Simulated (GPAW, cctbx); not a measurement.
# HfRh3: deformation density and structure factors from DFT

Aim: compute the bonding part of the density of HfRh3, find which reflections carry it, and see how it biases an ordinary refinement.

The structure was built from the Cu3Au structure type, with a starting volume within about 10 % of a database entry's, and then relaxed; it need not be the stable form. All numbers below are calculated.

## 1. Find the equilibrium geometry

The density hangs on the geometry, so cell and atoms are relaxed first, with the symmetry held. The cutoff is set higher than for the density because stress converges slowly with plane waves.

Settings: GPAW 26.7.0, PBE, 570 eV, 5×5×5 k-points, Fermi–Dirac width 0.1 eV, BFGS to 0.03 eV/Å.

```text
cell
1.0
     3.810000103    0.000000000    0.000000000
     0.000000000    3.810000103    0.000000000
     0.000000000    0.000000000    3.810000103
Hf Rh
1 3
Direct
0.000000000 0.000000000 0.000000000
0.000000000 0.500000000 0.500000000
0.500000000 0.000000000 0.500000000
0.500000000 0.500000000 0.000000000
```

```console
$ OMP_NUM_THREADS=1 mpirun -n 4 gpaw python run.py > gpaw.log
```

```text
BFGS:    0      -31.877242        2.716974
BFGS:    1      -32.147250        1.924291
BFGS:    2      -32.446190        0.239613
BFGS:    3      -32.451597        0.025719
cell  3.9521 3.9521 3.9521  90.00 90.00 90.00
volume 61.727 A^3, largest force 0.000 eV/A, largest stress 0.27 GPa
```

After 3 steps the volume has changed by +11.6 % and the energy by -0.574 eV; the largest stress left is 0.27 GPa. It took 47 s on 4 cores of Arm Neoverse N1 (shared host), peak memory 0.76 GiB.

Relaxed structure: Pm-3m (no. 221), a = 3.9521 Å, b = 3.9521 Å, c = 3.9521 Å, α = 90.00°, β = 90.00°, γ = 90.00°.

| atom | mult. | x | y | z |
| --- | --- | --- | --- | --- |
| Hf1 | 1 | 0 | 0 | 0 |
| Rh1 | 3 | 0 | 1/2 | 1/2 |

## 2. Density and charge transfer

X-rays see the whole electron density, so the PAW density is rebuilt with its core regions. Subtracting spherical free atoms from the same code cancels the cores and leaves the deformation density Δρ, the part due to bonding.

Settings: PBE, 450 eV, 6×6×6 k-points, Fermi–Dirac width 0.1 eV; primitive cell of 4 atoms.

```console
$ OMP_NUM_THREADS=1 mpirun -n 4 gpaw python run.py > gpaw.log
```

```text
|iter:   1|       0s |  -34.542363 | +0.19 |       |
|iter:   2|       0s |  -33.870457 | -1.85 | -1.09 |
|iter:   3|       1s |  -32.382978 | -1.17 | -1.15 |
...
|iter:  10|       7s |  -32.329303c| -6.15 | -4.53c|
|iter:  11|       7s |  -32.329303c| -6.77 | -5.49c|
|iter:  12|       8s |  -32.329303c| -7.43c| -5.80c|
```

```text
grid (40, 40, 40)  electrons 207.000  moved by bonding 1.188 e
deformation density beyond 0.5 A of the nuclei: max 0.255, min -0.319 e/A^3
atom        x       y       z   Voronoi charge  moment
Hf1    0.0000  0.0000  0.0000      0.186       0.00
Rh2    0.0000  0.5000  0.5000     -0.062       0.00
Rh3    0.5000  0.0000  0.5000     -0.062       0.00
Rh4    0.5000  0.5000  0.0000     -0.062       0.00
mean inner potential of superposed free atoms 31.167 V
total magnetic moment 0.000 muB
```

Deformation density in a plane through the shortest contact of the Hf atom at the origin, in 0.01 e/Å³ (clipped at ±99); x from -1.6 to 4.4 Å, y from 2.4 down to -2.4 Å:

```text
 -1   4   1 -10   . -10   1   4  -1  -6  -3   .  -3  -6  -1   4
 -1   2   1   1   8   1   1   2   0  -6  -6  -3  -6  -6   0   2
  1   2   2   4   5   4   2   2   1   0  -1   0  -1   0   1   2
  2   1   0  -1   0  -1   0   1   2   2   4   5   4   2   2   1
  2   0  -6  -6  -3  -6  -6   0   2   1   1   8   1   1   2   0
  4  -1  -6  -3   .  -3  -6  -1   4   1 -10   . -10   1   4  -1
  5   0  -3   .   .   .  -3   0   5   8   .   .   .   8   5   0
  4  -1  -6  -3   .  -3  -6  -1   4   1 -10   . -10   1   4  -1
  2   0  -6  -6  -3  -6  -6   0   2   1   1   8   1   1   2   0
  2   1   0  -1   0  -1   0   1   2   2   4   5   4   2   2   1
  1   2   2   4   5   4   2   2   1   0  -1   0  -1   0   1   2
 -1   2   1   1   8   1   1   2   0  -6  -6  -3  -6  -6   0   2
 -1   4   1 -10   . -10   1   4  -1  -6  -3   .  -3  -6  -1   4
```

Atoms in or within 0.15 Å of the plane: Hf (0.0, 0.0), Rh (2.8, 0.0) Å. Dots mark points within about 0.45 Å of a nucleus; large values next to them are atomic features.

Rh gains most (-0.06 e) and Hf loses most (+0.19 e), as electronegativity suggests. Along the shortest contact from the Hf atom at the map's origin, Hf–Rh at 2.79 Å, Δρ is +0.03 e/Å³ at the midpoint; the highest value on the line, +0.14, lies at the edge of the range, 0.5 Å from Rh, and is an atomic rather than a bond feature: little piles up between the atoms. At the midpoints of other shortest contacts it is +0.04 (Rh–Rh, 2.79 Å) e/Å³. Point values carry grid noise of about 0.01 e/Å³. The run needed 12 iterations, 19 s.

## 3. From the density to structure factors

The Fourier components of Δρ, added to those of the free atoms, give the static X-ray structure factors; the Mott–Bethe relation turns them into the Fourier components V of the potential that fast electrons feel.

```text
static structure factors of the conventional cell: F in electrons, V (Mott-Bethe) in volts
   h  k  l      d  |F| table  |F| free   |F| DFT   change   |V| free  |V| DFT  change %
   0  1  0  3.9521    25.567    25.592    25.591   -0.001     1.633    1.634      0.1
   0  1  1  2.7946    24.980    24.993    24.975   -0.017     1.164    1.174      0.9
   1  1  1  2.2817   164.510   164.252   163.663   -0.590    16.526   16.754      1.4
   0  2  0  1.9760   156.559   156.324   155.782   -0.542    14.693   14.850      1.1
   0  2  1  1.7674    23.705    23.589    23.649    0.060     0.791    0.777     -1.8
   1  2  1  1.6134    23.228    23.107    23.286    0.179     0.753    0.718     -4.6
   0  2  2  1.3973   134.421   134.399   134.401    0.003    10.525   10.525     -0.0
   1  2  2  1.3174    21.790    21.678    21.786    0.108     0.686    0.672     -2.0
   0  3  0  1.3174    21.790    21.678    21.819    0.141     0.686    0.668     -2.7
   0  3  1  1.2498    21.331    21.221    21.199   -0.022     0.670    0.673      0.4
   1  3  1  1.1916   123.497   123.574   123.670    0.095     8.796    8.786     -0.1
   2  2  2  1.1409   120.518   120.610   120.691    0.082     8.349    8.342     -0.1
   0  3  2  1.0961    20.044    19.931    19.881   -0.050     0.631    0.635      0.7
   1  3  2  1.0562    19.643    19.528    19.446   -0.082     0.619    0.626      1.1
```

The largest X-ray change is -0.59 e on 111, 0.4 % of |F|. For electrons V goes as (Z − F)/g², so a change of F counts against Z − F, which is small at low angle and wherever the atoms' terms cancel: |V| of 121 moves by -4.6 % (0.75 to 0.72 V) against +0.8 % in |F|. The tabulated Hartree–Fock atoms differ from the free DFT atoms by up to 0.26 e, so the choice of reference atom matters too.

## 4. Which functional?

The same geometry is run with other functionals, to see whether the bonding signal is larger than the spread between approximations. Free atoms are LDA for LDA and PBE otherwise; meta-GGAs and hybrids keep PBE cores. Any other changed setting is in the row's label.

```csv
run,ΔF 111 (e),ΔF 020 (e),ΔF 121 (e),q(Rh) (e),moved (e),time
PBE,-0.590,-0.542,+0.179,-0.062,1.188,19 s
LDA,-0.582,-0.552,+0.179,-0.061,1.159,18 s
SCAN,-0.617,-0.597,+0.198,-0.074,1.306,34 s
```

At the base's settings ΔF(111) spans -0.617 to -0.582 e, a spread of 6 % of the PBE value; over the three listed reflections the spread is at most 11 %, so sign and size hold across the functionals. Times are from shared hosts.

## 5. What a spherical-atom refinement makes of it

Routine crystallography fits spherical atoms. To see the bias, intensities are simulated from tabulated atoms plus the DFT change ΔF, so that bonding alone can misfit (2896 reflections of the full sphere, merged to the counts below, to 0.45 Å, 1.5 % proportional noise plus counting noise, assumed isotropic U as listed, Δρ smeared by the mean U) and refined with cctbx over different ranges.

| range | data | R1 | GooF | U Hf1 (true 0.0063) | U Rh1 (true 0.0076) | largest shift (Å) | Δρ max, min (e/Å³) |
| --- | --- | --- | --- | --- | --- | --- | --- |
| all data | 103 | 0.0029 | 1.07 | 0.0063 | 0.0076 | 0.0000 | 0.51, -0.32 |
| low resolution, d > 0.84 | 23 | 0.0026 | 1.21 | 0.0063 | 0.0076 | 0.0000 | 0.29, -0.12 |
| high order, d < 0.75 | 73 | 0.0034 | 1.05 | 0.0063 | 0.0076 | 0.0000 | 0.35, -0.28 |
| occupancies free, d > 0.7 | 33 | 0.0024 | 1.09 | 0.0063 | 0.0076 | 0.0000 | 0.34, -0.11 |

With all data GooF is 1.07, so at this noise the bonding hardly shows; the top residual peak lies 1.98 Å from Rh and 1.98 Å from Rh. No U is off by more than 3 s.u. at low resolution. Symmetry fixes every coordinate, so the shifts are zero by construction. With Hf1 held at 1 and the scale free, the other occupancies refine to Rh1 0.999(0.002), within three s.u. of full.

## 6. Answer

Bonding moves 1.19 e in the primitive cell of HfRh3 and changes the structure factors of the conventional cell in the table above by at most 0.59 e (111, 0.4 %), and among reflections above 2 % of the strongest by up to 0.8 % (121). The shortest bond, Hf–Rh, has Δρ = +0.03 e/Å³ at its midpoint. At the base's settings ΔF(111) spans -0.617 to -0.582 e, a spread of 6 % of the PBE value; over the three listed reflections the spread is at most 11 %, so sign and size hold across the functionals. With all data GooF is 1.07, so at this noise the bonding hardly shows. Limits: static density, frozen cores, no spin–orbit coupling.

[Outputs are excerpts: Python notices, other lines and further rows are left out; steps that failed or that the build refused (PBEsol, TPSS) are not shown.]

[Logs are printed without paths, hosts, clocks, repeated set-up lines and the standing remarks that a program may print on its own settings, such as how far it seeks lower states.]
